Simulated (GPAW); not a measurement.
## W chain with one Na atom in line: current against bias, fitted and tested on a withheld row

System: W chain with one Na atom in line, 14 W and 1 Na in the cell. Cell as run: a = 9.000, b = 9.000, c = 34.543 Å, angles 90.0, 90.0, 90.0°, 15 atoms. From the study “Ballistic transport through a W chain with one Na atom in line, cheap and dear”.

Method: GPAW LCAO, PAW setups; Landauer transmission from Green's functions with principal layers (ASE), zero bias; GPAW LCAO, PAW setups; Landauer transmission from Green's functions with principal layers (ASE), zero bias (GPAW 26.7.0). Settings shared by all rows: DZP basis, PBE, grid spacing 0.2 Å, smearing width 0.1 eV, energies (-2, 2, 0.05) eV, broadening 0.0001 eV, 1×1×3 SCF mesh, 10 k-points along the leads, period 11.25 Å, temperature 300 K. The geometry was built from estimated bond lengths and not relaxed, so the numbers describe this model structure. The run had no spin polarisation, so a magnetic state, which chains and small molecules with open shells often have, wasn't tested. Spin-orbit coupling is left out, which matters for the heavy atoms here. The currents use the zero-bias T(E) throughout, which holds only while the bias is small against the distance to the nearest feature.

Current through one cell, from the zero-bias transmission. not self-consistent under bias; the bias window is split evenly.

Computed values, one withheld:

```
bias (V)  current (μA)
     0.1          3.66
     0.2          7.34
     0.5             ?
       1         37.52
     1.5         57.07
       2         76.62
```

Q: Choose a law, fit it, and give the withheld current (bias = 0.5 V).

**Law.** With a transmission fixed at zero bias and a window split evenly, the current is odd in the bias: the first term is the conductance and the next ones follow the change of the transmission across the window. In symbols, I = c1 V + c3 V³ + c5 V⁵, with current in μA.

**Fit.** Least squares on 5 rows gives c1 = 36.8322, c3 = 0.76606 and c5 = -0.099213.

```
bias (V)  computed     fit  computed − fit
     0.1      3.66   3.684          -0.024
     0.2      7.34   7.373          -0.033
       1     37.52  37.499           0.021
     1.5     57.07  57.080          -0.010
       2     76.62  76.618           0.002
```

In this fit the linear term is a conductance of 0.475 G₀ (G₀ = 77.48 μS).

**Prediction.** At bias = 0.5 V the law predicts 18.509 μA. The computed value is 18.44 μA, 0.069 below the prediction (0.4 % of it). The row lies between fitted rows, so this is an interpolation. The miss is 3.3 times the rms residual of the fit, 0.021.

Run time: 5.8 min on 1 thread of Arm Neoverse N1, shared host (GPAW, transmission, PBE, LCAO, NaW14, 15 atoms, k-mesh 1×1×3, basis dzp, transverse mesh 1×1).

[Logs are printed without paths, hosts, clocks, repeated set-up lines and the standing remarks that a program may print on its own settings, such as how far it seeks lower states.]

[Hosts, paths, dates, database ids (printed as entryN), source tags and the programs' standing remarks are cut or masked in the printed files.]
